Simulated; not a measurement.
# Calculated records

## NaRh, from a guessed structure to a relaxed one

Symmetry: P-6m2, No. 187, hexagonal system. The conventional cell has a = 2.769 Å, b = 2.769 Å, c = 5.011 Å, α = 90.00°, β = 90.00°, γ = 120.00°. Nearest to Rh lie 6 Rh at 2.77 Å and 6 Na at 2.97 Å. Na has 6 Na at 2.77 Å and 6 Rh at 2.97 Å nearest. Farther neighbours are not listed.

```xyz
2
Lattice="2.7690 0.0000 0.0000 -1.3845 2.3980 0.0000 0.0000 0.0000 5.0111" Properties=species:S:1:pos:R:3 pbc="T T T"
Rh    1.3845    0.7993    0.0000
Na    0.0000    0.0000    2.5056
```

```yaml
method: DFT, PBE, plane-wave PAW, files of the set soft_1, scalar-relativistic, no spin, cell and ions relaxed at zero pressure; PAW set soft_1 (and 1 further level or step)
program: unnamed code
settings_of_one_run: cutoff 420 eV, 10×10×6 k-mesh, Fermi-Dirac occupations, smearing width 0.05 eV, PAW set soft 1
cost: 2 runs, 6.7 s in all on 4 threads of Arm Neoverse V2, shared host (the runs of this entry)
notes: Bands cross the Fermi level, so it is a metal or semimetal at this level. The runs have no spin, and magnetism wasn’t tested.
space_group_relaxed: P-6m2
conventional_cell: a = 2.769, b = 2.769, c = 5.011 Å; α = 90.0°, β = 90.0°, γ = 120.0°
volume_per_atom: 16.64 Å³ (guess 20.11)
```

NaRh relaxes to P-6m2 with a = 2.769, b = 2.769 and c = 5.011 Å. The guessed volume was 21 % too large.

[Logs are printed without paths, hosts, clocks, repeated set-up lines and the standing remarks that a program may print on its own settings, such as how far it seeks lower states.]

[Hosts, paths, dates, database ids (printed as entryN), source tags and the programs' standing remarks are cut or masked in the printed files.]
